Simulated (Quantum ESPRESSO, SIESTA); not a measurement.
# bcc Ta: electronic free energy of the static lattice less the lowest against volume, fitted and tested on a withheld row

System: bcc Ta, 1 Ta in the cell, space group Im-3m.

Method: Kohn-Sham DFT, PBEsol, GBRV 1.5 ultrasoft pseudopotentials, plane waves (Quantum ESPRESSO 7.5). Settings shared by all rows: setting pp gbrv-pbesol-1.5, setting xc PBEsol, setting ecut 45, setting ecutrho 270, setting stress on, setting alpha 0.3, setting mix plain, setting width 0.1, setting sym 1, setting ε 1.00e-8, setting k (13, 13, 13), 13×13×13 k-mesh.

Each row is one run; the cell is scaled evenly and the fractional positions agree within 0.0002.

Results; the value marked ? is withheld (times on 2 MPI ranks of Arm Neoverse V2, shared host):

```tsv
volume (Å³/atom)	electronic free energy of the static lattice less the lowest (meV/atom)	time
16.833	28.5	3.7 s
17.199	8.7	3.8 s
17.565	0.0	3.8 s
17.931	1.5	3.8 s
18.297	12.2	3.8 s
18.663	31.4	3.9 s
19.029	58.1	3.9 s
19.395	?	3.9 s
19.761	131.9	4 s
```

Q: What electronic free energy of the static lattice less the lowest should the row at volume = 19.395 Å³/atom hold? Fit a suitable law to the other rows.

**Law.** Energy against volume follows the Birch–Murnaghan form, which is a polynomial in the Eulerian strain: third order, a cubic in t = (V/18.297)^(−2/3) − 1. In symbols, E = c0 + c1 t + c2 t² + c3 t³, with electronic free energy of the static lattice less the lowest in meV/atom.

**Fit.** Least squares on 8 rows gives c0 = 12.228, c1 = -1129.09, c2 = 25010.7 and c3 = -4905.69.

```tsv
volume (Å³/atom)	t	computed	fit	computed − fit
16.833	0.057172	28.5	28.51	-0.01
17.199	0.04212	8.7	8.68	0.02
17.565	0.027593	0.0	0.01	-0.01
17.931	0.013562	1.5	1.50	0.00
18.297	0	12.2	12.23	-0.03
18.663	-0.013117	31.4	31.35	0.05
19.029	-0.025812	58.1	58.12	-0.02
19.761	-0.050021	131.9	131.90	0.00
```

The slope vanishes at t = 0.02272, so the minimum lies at V = 18.297 × (1 + t)^(−3/2) = 17.69 Å³/atom. There B = V d²E/dV² = (4/9)(1 + t)² (d²E/dt²) / V = 208 GPa.

**Prediction.** At volume = 19.395 Å³/atom, t = -0.038107, so the law predicts 91.85 meV/atom. The computed value is 91.8 meV/atom, within one unit of its last digit of the prediction. The row lies between fitted rows, so this is an interpolation. The miss is of the size of the rounding of the printed values.

[Logs are printed without paths, hosts, clocks, repeated set-up lines and the standing remarks that a program may print on its own settings, such as how far it seeks lower states.]

[Hosts, paths, dates, database ids (printed as entryN), source tags and the programs' standing remarks are cut or masked in the printed files.]
